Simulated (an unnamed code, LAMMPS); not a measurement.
# Glassy 77SiO2-13Al2O3-5Na2O-5K2O (mol %) (127 atoms): a short ab initio trajectory, part 2 of 2

Wanted: a short trajectory of glassy 77SiO2-13Al2O3-5Na2O-5K2O (mol %) (127 atoms) with its pair distributions.

unnamed code; Kohn-Sham DFT, PBE, PAW (set soft_2), plane waves.

The cell: 30 Si, 10 Al, 4 Na, 4 K and 79 O. The quench rate of 500 K/ps far exceeds what a furnace or splat quench reaches. The starting topology of bonds comes from the classical model. Only the Γ point is sampled, in a cell whose shortest periodic width is 12 Å.

So far. Step 3 (Dynamics at 600 K): Over the second half of 114 fs the temperature averages 512 K with swings of 32 K r.m.s. The conserved energy stays within 0.16 meV/atom, peak to peak. From first frame to last K has the largest mean square displacement, 0.29 Å² at the end; the farthest move is 0.94 Å. The run spans 0.11 ps, too short for its means to be equilibrium values.

## (4) Distances and neighbours late in the run

The g(r) is a mean over the second half; what follows it is taken at the last frame.

Density 2.54 g/cm³, 13.50 Å³ an atom.

Mean of 16 frames. g(r), total and by pair (bins of 0.2 Å):

| r (Å) | total | O-O | O-Si | O-Al | O-K | O-Na | Si-Si |
| --- | --- | --- | --- | --- | --- | --- | --- |
| 1.50 | 0.83 | 0.00 | 2.83 | 0.02 | 0.00 | 0.00 | 0.00 |
| 1.70 | 3.64 | 0.00 | 10.00 | 7.06 | 0.00 | 0.00 | 0.00 |
| 1.90 | 0.37 | 0.00 | 0.03 | 3.66 | 0.00 | 0.00 | 0.00 |
| 2.10 | 0.05 | 0.00 | 0.00 | 0.21 | 0.00 | 0.68 | 0.00 |
| 2.30 | 0.11 | 0.06 | 0.00 | 0.02 | 0.10 | 1.98 | 0.00 |
| 2.50 | 0.85 | 1.84 | 0.00 | 0.03 | 0.86 | 2.25 | 0.00 |
| 2.70 | 1.69 | 3.88 | 0.06 | 0.10 | 2.20 | 1.32 | 0.14 |
| 2.90 | 0.96 | 1.44 | 0.10 | 0.24 | 1.75 | 1.00 | 2.33 |
| 3.10 | 0.88 | 0.67 | 0.36 | 0.53 | 0.91 | 0.71 | 3.94 |
| 3.30 | 0.86 | 0.65 | 0.75 | 0.58 | 0.97 | 1.46 | 0.77 |
| 3.50 | 0.85 | 0.67 | 1.06 | 0.93 | 1.13 | 0.84 | 0.00 |
| 3.70 | 0.93 | 0.63 | 1.42 | 1.12 | 0.65 | 0.53 | 0.28 |
| 3.90 | 1.04 | 0.70 | 1.46 | 1.55 | 1.06 | 0.61 | 0.40 |
| 4.10 | 1.23 | 0.74 | 1.98 | 1.91 | 0.87 | 1.05 | 0.41 |
| 4.30 | 1.16 | 0.76 | 1.62 | 1.69 | 0.95 | 1.54 | 0.89 |
| 4.50 | 0.98 | 0.94 | 0.89 | 1.18 | 1.34 | 1.48 | 1.32 |
| 4.70 | 1.02 | 1.23 | 0.62 | 0.89 | 0.97 | 1.38 | 1.62 |
| 4.90 | 1.03 | 1.33 | 0.63 | 0.68 | 0.98 | 1.14 | 1.56 |
| 5.10 | 1.06 | 1.48 | 0.66 | 0.63 | 1.11 | 0.94 | 1.07 |
| 5.30 | 1.02 | 1.22 | 0.84 | 0.63 | 1.25 | 0.95 | 1.03 |
| 5.50 | 0.98 | 1.06 | 0.89 | 0.89 | 1.04 | 0.73 | 1.00 |
| 5.70 | 0.89 | 0.88 | 0.91 | 0.93 | 0.93 | 0.72 | 0.83 |
| 5.90 | 0.95 | 0.82 | 1.10 | 1.25 | 1.10 | 0.73 | 0.69 |

Bonds by pair of elements; cutoffs follow the first minimum of g(r), held within bounds set by covalent radii, and pairs that aren't listed don't count as bonded:

| pair A-B | cutoff (Å) | bonds | mean length (Å) | spread (Å) | shortest (Å) | B about A | A about B |
| --- | --- | --- | --- | --- | --- | --- | --- |
| O-Si | 2.12 | 120 | 1.64 | 0.044 | 1.51 | 1.52 | 4 |
| O-Al | 2.43 | 41 | 1.81 | 0.1 | 1.66 | 0.519 | 4.1 |
| O-K | 3.23 | 20 | 2.81 | 0.174 | 2.40 | 0.253 | 5 |
| O-Na | 3.02 | 23 | 2.57 | 0.231 | 2.23 | 0.291 | 5.75 |

The cutoffs for O-K and O-Na fall short of the minimum of g(r), so counts run low and odd coordinations can be artefacts.

How many atoms have how many bonded neighbours:

| element | mean | 2 | 3 | 4 | 5 | 6 | 7 |
| --- | --- | --- | --- | --- | --- | --- | --- |
| Al | 4.1 | 0 | 0 | 9 | 1 | 0 | 0 |
| K | 5 | 0 | 1 | 0 | 2 | 0 | 1 |
| Na | 5.75 | 0 | 0 | 0 | 1 | 3 | 0 |
| O | 2.58 | 37 | 38 | 4 | 0 | 0 | 0 |
| Si | 4 | 0 | 0 | 30 | 0 | 0 | 0 |

Bond angles, per cent of each kind in bins of 5°:

| angle (°) | O-Si-O | O-Al-O | O-Na-O | Si-O-Si | O-K-O |
| --- | --- | --- | --- | --- | --- |
| 50–55 | 0.0 | 0.0 | 1.8 | 0.0 | 13.6 |
| 55–60 | 0.0 | 0.0 | 5.5 | 0.0 | 4.5 |
| 60–65 | 0.0 | 0.0 | 10.9 | 0.0 | 2.3 |
| 65–70 | 0.0 | 0.0 | 3.6 | 0.0 | 0.0 |
| 70–75 | 0.0 | 0.0 | 7.3 | 0.0 | 2.3 |
| 75–80 | 0.0 | 4.7 | 3.6 | 0.0 | 2.3 |
| 80–85 | 0.0 | 0.0 | 5.5 | 0.0 | 4.5 |
| 85–90 | 0.0 | 1.6 | 5.5 | 0.0 | 2.3 |
| 90–95 | 2.2 | 7.8 | 5.5 | 0.0 | 9.1 |
| 95–100 | 6.7 | 12.5 | 1.8 | 0.0 | 4.5 |
| 100–105 | 18.9 | 14.1 | 3.6 | 0.0 | 4.5 |
| 105–110 | 20.6 | 20.3 | 10.9 | 0.0 | 15.9 |
| 110–115 | 30.6 | 12.5 | 3.6 | 0.0 | 2.3 |
| 115–120 | 15.6 | 4.7 | 3.6 | 6.8 | 4.5 |
| 120–125 | 3.3 | 9.4 | 5.5 | 15.9 | 4.5 |
| 125–130 | 2.2 | 7.8 | 1.8 | 11.4 | 0.0 |
| 130–135 | 0.0 | 1.6 | 3.6 | 20.5 | 2.3 |
| 135–140 | 0.0 | 0.0 | 1.8 | 9.1 | 6.8 |
| 140–145 | 0.0 | 0.0 | 5.5 | 13.6 | 4.5 |
| 145–150 | 0.0 | 1.6 | 3.6 | 13.6 | 2.3 |
| 150–155 | 0.0 | 0.0 | 1.8 | 2.3 | 2.3 |
| 155–160 | 0.0 | 0.0 | 0.0 | 4.5 | 2.3 |
| 160–165 | 0.0 | 1.6 | 0.0 | 2.3 | 2.3 |
| 165–170 | 0.0 | 0.0 | 1.8 | 0.0 | 0.0 |
| 170–175 | 0.0 | 0.0 | 1.8 | 0.0 | 0.0 |

Bond angles (no mean is given where the spread exceeds 20°):

| angle | count | mean (°) | spread (°) |
| --- | --- | --- | --- |
| O-Si-O | 180 | 109 | 7.2 |
| O-Al-O | 64 | 108 | 14.7 |
| O-Na-O | 55 | - | - |
| Si-O-Si | 44 | 135 | 11.4 |
| O-K-O | 44 | - | - |

Oxygen atoms by the number of network formers (Si, P, Ge, B, Al, As, Ga) bound to them:

| network formers bound to O | O atoms | per cent |
| --- | --- | --- |
| 0 | 0 | 0 |
| 1 | 3 | 3.8 |
| 2 | 70 | 88.6 |
| 3 | 6 | 7.6 |

Network units: each former by its oxygen neighbours and how many of them bridge to another former:

| former | O neighbours | bridging O | atoms |
| --- | --- | --- | --- |
| Si | 4 | 3 | 2 |
| Si | 4 | 4 | 28 |
| Al | 4 | 3 | 1 |
| Al | 4 | 4 | 8 |
| Al | 5 | 5 | 1 |

Bond length by coordination (bonds to H left out):

| element | coordination | atoms | mean bond length (Å) |
| --- | --- | --- | --- |
| Al | 4 | 9 | 1.79 |
| Al | 5 | 1 | 1.94 |
| K | 3 | 1 | 2.84 |
| K | 5 | 2 | 2.78 |
| K | 7 | 1 | 2.83 |
| Na | 5 | 1 | 2.63 |
| Na | 6 | 3 | 2.55 |
| O | 2 | 37 | 1.66 |
| O | 3 | 38 | 2.00 |
| O | 4 | 4 | 2.21 |

Rings of the network by King's shortest-path rule, up to 12 atoms, one path for each pair of neighbours; H, halogens, alkali and alkaline-earth atoms are left out, and the last column divides by all other atoms, bonded or not:

| ring size (atoms) | rings | per network atom |
| --- | --- | --- |
| 4 | 3 | 0.025 |
| 6 | 4 | 0.034 |
| 8 | 10 | 0.084 |
| 10 | 24 | 0.202 |
| 12 | 22 | 0.185 |

For some of the pairs, g(r) has its first main peak near 2.7 Å (O-O), 1.6 Å (O-Si), 1.8 Å (O-Al), 2.8 Å (O-K), 2.4 Å (O-Na) and 3.0 Å (Si-Si). The O-Si-O angle averages 109° with a spread of 7°. 89 % of the oxygens bridge two formers (Si and Al) and 4 % are non-bridging; 8 % join three. The commonest Si unit has 4 oxygens, 4 of them shared with other formers (28 of 30 atoms). Rings of 10 atoms are the most common (38 % of those counted); sizes run from 4 to 12, where the search stops.

## (5) Single point at the last frame

The last frame is solved again with fuller output, to read the electronic structure of a thermally displaced geometry.

input.yaml

```yaml
crystal:
  lattice:
    - [11.96999, 0.0, 0.0]
    - [0.0, 11.96999, 0.0]
    - [0.0, 0.0, 11.96999]
  atoms:
    - { symbol: Si, position: [0.61346, 0.78104, 0.3301] }
    - { symbol: Si, position: [0.90845, 0.3978, 0.65521] }
    - { symbol: Si, position: [0.24964, 0.37492, 0.52804] }
    - { symbol: Si, position: [0.56936, 0.10478, 0.9087] }
    - { symbol: Si, position: [0.61202, 0.86913, 0.72208] }
    - { symbol: Si, position: [0.38733, 0.96522, 0.03513] }
    - { symbol: Si, position: [0.36242, 0.23588, 0.27168] }
    - { symbol: Si, position: [0.21331, 0.40483, 0.95637] }
    - { symbol: Si, position: [0.03353, 0.60077, 0.26813] }
    - { symbol: Si, position: [0.86981, 0.78941, 0.23925] }
    - { symbol: Si, position: [0.59862, 0.63092, 0.13237] }
    - { symbol: Si, position: [0.5391, 0.43052, 0.66376] }
    - { symbol: Si, position: [0.47036, 0.06046, 0.67214] }
    - { symbol: Si, position: [0.25575, 0.70898, 0.35783] }
    - { symbol: Si, position: [0.99282, 0.47711, 0.04765] }
    - { symbol: Si, position: [0.28381, 0.50732, 0.72762] }
    - { symbol: Si, position: [0.66722, 0.45931, 0.27942] }
    - { symbol: Si, position: [0.86146, 0.89181, 0.99667] }
    - { symbol: Si, position: [0.2545, 0.17141, 0.06136] }
    - { symbol: Si, position: [0.76217, 0.34691, 0.07757] }
    - { symbol: Si, position: [0.39864, 0.90798, 0.29387] }
    - { symbol: Si, position: [0.99882, 0.97348, 0.37821] }
    - { symbol: Si, position: [0.56497, 0.67683, 0.56456] }
    - { symbol: Si, position: [0.02261, 0.40506, 0.44482] }
    - { symbol: Si, position: [0.82201, 0.12625, 0.97038] }
    - { symbol: Si, position: [0.23172, 0.07047, 0.39599] }
    - { symbol: Si, position: [0.69605, 0.74178, 0.90843] }
    - { symbol: Si, position: [0.97495, 0.81607, 0.76878] }
    - { symbol: Si, position: [0.81615, 0.95763, 0.64237] }
    - { symbol: Si, position: [0.5858, 0.3587, 0.91626] }
    - { symbol: Al, position: [0.54872, 0.2248, 0.47846] }
    - { symbol: Al, position: [0.23657, 0.15275, 0.65872] }
    [... 89 atom lines left out ...]
    - { symbol: O, position: [0.54097, 0.11288, 0.78299] }
    - { symbol: O, position: [0.22185, 0.43832, 0.82073] }
    - { symbol: O, position: [0.69458, 0.20012, 0.41738] }
    - { symbol: O, position: [0.72926, 0.86776, 0.96537] }
    - { symbol: O, position: [0.5021, 0.1083, 0.55953] }
    - { symbol: O, position: [0.60276, 0.38267, 0.78333] }
kpoints:
  mp_grid: { grid: [1, 1, 1] }
hamiltonian:
  xc: pbe
scf:
  occupations: { method: fermi_dirac, width: 0.05 }
output:
  forces: true
  stress: true
  populations: true
  dos:
    method: { smearing: { sigma: 0.1 } }
    de: 0.1
    projected: { site_lists: { Al: [Al], K: [K], Na: [Na], O: [O], Si: [Si] } }
  eigenvalues: true
  write_density: true
  write_potential: true
  volumetric_format: npy
```

On the command line:

```bash
$ dft run input.yaml --threads 4 --pin off --max-ram 8192MiB --backend cpu --events-out ev --progress --plain --runs-dir out
```

Numbers of over 12 decimals in the logs are rounded to 6 here.

The log of the run:

```text
[...]
Crystal: 127 atoms, lattice volume = 1715.068 Å³
Basis set: ecut = 420 eV, 33401 PW (Γ), exchange–correlation on 162×162×162 points (8 copies of the dense FFT grid, shifted against one another)
Bands: 475, of which v1, the nominal top of the filled ones, is band 348 counted from 1 (347 counted from 0)
Symmetry: 1 space group operations
[...]
k-points: 1
[...]
SCF iter   1: F=—  HF=-81509.108645 eV  |F-HF|=—  |Δ(HF+E_count)|=         —  Δρ=2.56e-3  dr2=1.95e-1  ethr=1.77e-3  ⟨swp⟩=5.0  Hψ=2061  notcnv=0  defer=113
[...]
SCF iter  10: F=-81509.083670 eV  HF=-81509.083670 eV  |F-HF|=8.48e-9  |Δ(HF+E_count)|=   4.49e-8  Δρ=1.09e-6  dr2=1.95e-8  ethr=1.44e-11  ⟨swp⟩=21.0  Hψ=4140  notcnv=0
SCF 1 converged in 10 iterations: F = -81509.083670 eV  dr2 = 1.95e-8
[...]
SCF converged after 10 iterations
Free energy (F): -81509.083670 eV
[...]
Internal energy: -81509.083670 eV  (E = F + TS)
E sigma→0 (E₀):  -81509.083670 eV
Fermi energy:    6.069836 eV
[...]
--- Forces (eV/Å), atoms counted from 1 ---
  atom   1  Si     0.85383172    -0.72099953    -0.51788491
  atom   2  Si    -0.67290088    -0.00371691     0.08341265
  atom   3  Si     1.99419359    -1.23685640     1.33922565
  atom   4  Si     1.17159865     0.16845836     2.70036971
  atom   5  Si    -0.65442258    -3.03400389    -0.40441096
  atom   6  Si    -0.39937071    -1.50013004    -0.62695766
  atom   7  Si     1.86202915     1.22191856     2.45430080
  atom   8  Si     0.58469586     0.47180412    -1.14443700
  atom   9  Si     1.81413175     0.02884776     0.57971834
  atom  10  Si     1.26558776     1.45487303     1.65308258
  atom  11  Si    -2.93647821    -1.05915306     0.74233015
  atom  12  Si     1.30758456    -0.52696253     1.00080904
  atom  13  Si    -0.75538090    -1.51417410     4.17872649
  atom  14  Si    -1.23316232    -0.90386998    -0.82282967
[...]
atom 126  O      0.88817518     1.12119189    -2.66955546
  atom 127  O     -0.39648781     0.08637292    -0.52982556
  max |Σ_I F_I| component: 1.12e-4 eV/Å
--- Stress (GPa, compression-positive) ---
        0.884630      -0.828987       0.711547
       -0.828987       1.614086       0.881660
        0.711546       0.881662       1.090778
  P = ⅓ Tr σ = 1.1965 GPa (11.965 kbar)
--- Band table (eV) ---
[...]
--- Löwdin populations: 127 sites ---
  site symbol       q [e]
     0     Si      2.2742
     1     Si      2.2886
     2     Si      2.2697
[...]
126      O      6.7692
  spilling = 0.011525 (of n_electrons = 696.000000)
```

The job ended after 29 s (4 threads of AMD EPYC 7R43, shared host; peak memory 2.5 GiB; 1.9 min of CPU time).

The run gave:

| Quantity | Value |
| --- | --- |
| free energy | -81509.0837 eV |
| free energy per atom | -641.8038 eV/atom |
| SCF cycles | 10 |
| pressure | 1.196 GPa |
| r.m.s. force component | 1.051 eV/Å |
| longest force | 4.508 eV/Å |
| Fermi energy | 6.07 eV |
| gap (highest filled to lowest empty level) | 2.235 eV |
| spilling of the projection | 0.01153 |

Length of the force by element:

| element | coordination | atoms | mean length of the force (eV/Å) | spread | least | most |
| --- | --- | --- | --- | --- | --- | --- |
| Al | all | 10 | 1.43 | 0.738 | 0.409 | 2.59 |
| K | all | 4 | 0.529 | 0.407 | 0.115 | 1.16 |
| Na | all | 4 | 0.462 | 0.199 | 0.147 | 0.688 |
| O | all | 79 | 1.48 | 0.815 | 0.247 | 4.12 |
| Si | all | 30 | 2.16 | 0.969 | 0.678 | 4.51 |

Löwdin charges by element (they lack the spilled electrons, 0.063 e an atom on average):

| element | coordination | atoms | mean charge (e) | spread | least | most |
| --- | --- | --- | --- | --- | --- | --- |
| Al | all | 10 | 1.35 | 0.0394 | 1.24 | 1.39 |
| K | all | 4 | 0.886 | 0.0033 | 0.882 | 0.889 |
| Na | all | 4 | 0.820 | 0.0135 | 0.804 | 0.840 |
| O | all | 79 | -0.809 | 0.0473 | -1.02 | -0.741 |
| Si | all | 30 | 1.72 | 0.0248 | 1.64 | 1.76 |

States in the cell by windows of 1 eV, zero at the Fermi level; the larger projections on atomic orbitals stand beside the total:

| from (eV) | to (eV) | total | O p | Si p |
| --- | --- | --- | --- | --- |
| -10 | -9 | 26.9 | 19.7 | 3.5 |
| -9 | -8 | 43.4 | 33.2 | 6.7 |
| -8 | -7 | 49.4 | 38.8 | 5.4 |
| -7 | -6 | 65.7 | 55.7 | 4.2 |
| -6 | -5 | 83.6 | 76.0 | 2.5 |
| -5 | -4 | 89.8 | 84.4 | 1.7 |
| -4 | -3 | 57.4 | 54.7 | 0.8 |
| -3 | -2 | 13.3 | 12.6 | 0.2 |
| -2 | -1 | 3.7 | 3.4 | 0.0 |
| -1 | 0 | 0.3 | 0.3 | 0.0 |
| 0 | 1 | 0.0 | 0.0 | 0.0 |
| 1 | 2 | 2.0 | 0.1 | 0.0 |
| 2 | 3 | 11.6 | 1.6 | 1.4 |
| 3 | 4 | 19.8 | 2.7 | 4.1 |
| 4 | 5 | 44.1 | 5.2 | 13.2 |

Between -26 and -10 eV lie 246 more states.

The levels nearest the highest filled one (over half full), pooled over k-points and spins:

| level less the highest filled one (eV) | occupation |
| --- | --- |
| -1.70 | 2 |
| -1.65 | 2 |
| -1.59 | 2 |
| -1.44 | 2 |
| -0.151 | 2 |
| 0 | 2 |
| 2.23 | 0 |
| 3.37 | 0 |
| 3.59 | 0 |
| 3.69 | 0 |
| 3.87 | 0 |
| 3.91 | 0 |

Electrostatic potential energy in the ac plane at fractional y = 0.060, with atoms of Si and Al and Na and O within 0.2 Å of it. With pseudopotentials it is smooth inside the atoms' cores, unlike the true potential.

Ten even steps from '0' (-39 eV) to '9' (11 eV), each cell a mean:
```
7200589961138898744567855675467898
7301589998799999863126400276678998
8777889999999999863126632588889999
9889999999999999987668899999999999
9999999999999999976789999999999999
8998899999744788776799999999999988
8886689888400352136899999999998778
8877888888743520004799999988882016
7666788888998740016899999988872016
7666887789999876557999999999998778
8888840049999998647999999999999999
9999950048999999989999999999999999
9999986457899999999999987778999999
8899873002689999999999865666887788
7888761000578999999999866875630057
8885345214789999999999976666741158
8986568778899999999999778888998899
9999999999999999999999779999999999
9999999999999999999999999999999999
9999999999999999999999999999999999
9999999999999999999999999999999999
9999999998888889999999999999999999
9999999986678888989999999988853699
8756889950027888645889999876632589
```
Columns run along a (12.0 Å; values clipped at the 3rd and 97th percentile), rows up along c (12.0 Å). Atoms in or near the plane, at fractional coordinates: Si at (0.47, 0.67), Si at (0.23, 0.40), Al at (0.75, 0.39), Na at (0.07, 0.96), O at (0.20, 0.53), O at (0.70, 0.92), O at (0.90, 0.37), O at (0.34, 0.72), O at (0.29, 0.99), O at (0.92, 0.66).

Valence density in the ac plane at fractional y = 0.060, with atoms of Si and Al and Na and O within 0.2 Å of it. It is the smooth field of the valence electrons, not physical close to the nuclei.

Ten steps, logarithmic in the rise over the least value, from '0' (0 e/Å³) to '9' (13 e/Å³), each cell a mean:
```
3899511257763112455422456432344311
2798410124431001233323578642222110
0132100000000000122223467531111110
0000000000000000123322233210001110
0012110000122111245431000000000000
1134431002466422345431000000001111
1235532113688642233210001000123443
2233321112466531122100000001246775
2112211111222222232100000001246875
1111234432100123454210000111124443
0001357763100013564210001222101110
0001357763100012343100012332100000
0000134542111000111000011222111110
1111122222232100000000011111235432
2223443112343210000001111002468753
2235654222232110000012332112367753
1135543211111000000023554211134321
0012221000000000000023543210001100
0000000000000000000012221100000000
0000110000000111000000110000000000
0001221100000111000000000000000000
0001221111111111110000000000123210
0001111135542112333210000012356531
1354101257864223565321112222466531
```
Columns run along a (12.0 Å), rows up along c (12.0 Å). Atoms in or near the plane, at fractional coordinates: Si at (0.47, 0.67), Si at (0.23, 0.40), Al at (0.75, 0.39), Na at (0.07, 0.96), O at (0.20, 0.53), O at (0.70, 0.92), O at (0.90, 0.37), O at (0.34, 0.72), O at (0.29, 0.99), O at (0.92, 0.66).

Mean Löwdin charges: Al +1.35, K +0.89, Na +0.82, O -0.81, Si +1.72 e (they miss 1.2 % of the electrons, so they add up to more than the cell's charge).

The surroundings of Si13, which bears the longest force, nearest first, numbered as they follow in the input and with coordinates relative to it.

| atom | x | y | z | distance (Å) | bonds | Löwdin charge (e) | Fx | Fy | Fz (eV/Å) |
| --- | --- | --- | --- | --- | --- | --- | --- | --- | --- |
| Si13 | 0.00 | 0.00 | 0.00 | 0.00 | 4 | 1.73 | -0.76 | -1.51 | 4.18 |
| O126 | 0.38 | 0.57 | -1.35 | 1.51 | 2 | -0.81 | 0.89 | 1.12 | -2.67 |
| O90 | -1.51 | 0.18 | 0.59 | 1.63 | 3 | -0.86 | -0.43 | 0.25 | -0.91 |
| O122 | 0.85 | 0.63 | 1.33 | 1.69 | 2 | -0.77 | -0.64 | -0.49 | -2.54 |
| O65 | 0.20 | -1.73 | 0.20 | 1.76 | 3 | -0.80 | 1.31 | 1.91 | -0.76 |
| Si5 | 1.70 | -2.29 | 0.60 | 2.91 | 4 | 1.72 | -0.65 | -3.03 | -0.40 |
| Al32 | -2.80 | 1.10 | -0.16 | 3.01 | 4 | 1.37 | -0.25 | -0.24 | 0.21 |
| Si4 | 1.19 | 0.53 | 2.83 | 3.12 | 4 | 1.74 | 1.17 | 0.17 | 2.70 |
| Al31 | 0.94 | 1.97 | -2.32 | 3.18 | 4 | 1.39 | 0.72 | -0.76 | -0.90 |
| O83 | 2.88 | -1.23 | 0.65 | 3.20 | 2 | -0.77 | -0.81 | 0.87 | 1.21 |
| K45 | -1.92 | -2.28 | 1.18 | 3.21 | 5 | 0.88 | -1.06 | -0.37 | 0.31 |

The column of bonds counts only the pairs O-Si within 2.12 Å, O-Al within 2.43 Å, O-K within 3.23 Å, O-Na within 3.02 Å; other neighbours, such as metal atoms beside each other in a compound, aren't counted, and periodic images can show an atom twice.

## (6) Outcome

| Item | Value |
| --- | --- |
| mean temperature, second half | 511.7 K |
| temperature swing, second half | 32.29 K |
| slope of the conserved energy against time, by least squares | 0.17 meV/atom/ps |
| free energy per atom | -641.8038 eV/atom |
| pressure | 1.196 GPa |
| r.m.s. force component | 1.051 eV/Å |
| gap (highest filled to lowest empty level) | 2.235 eV |
| wall time of the 2 DFT runs | 19 min |

Over the second half of 114 fs the temperature averages 512 K with swings of 32 K r.m.s. The conserved energy stays within 0.16 meV/atom, peak to peak. The run spans 0.11 ps, too short for its means to be equilibrium values. 89 % of the oxygens bridge two formers (Si and Al) and 4 % are non-bridging; 8 % join three. Between filled and empty levels lie 2.23 eV (at Γ alone); a semilocal functional tends to put such gaps too low. In a disordered cell it changes from sample to sample, and tail or defect levels can set it.

**Limits.** The pressure of a single frame lacks the kinetic term, about 0.52 GPa here.

[Logs are printed without paths, hosts, clocks, repeated set-up lines and the standing remarks that a program may print on its own settings, such as how far it seeks lower states.]

[Hosts, paths, dates, database ids (printed as entryN), source tags and the programs' standing remarks are cut or masked in the printed files.]
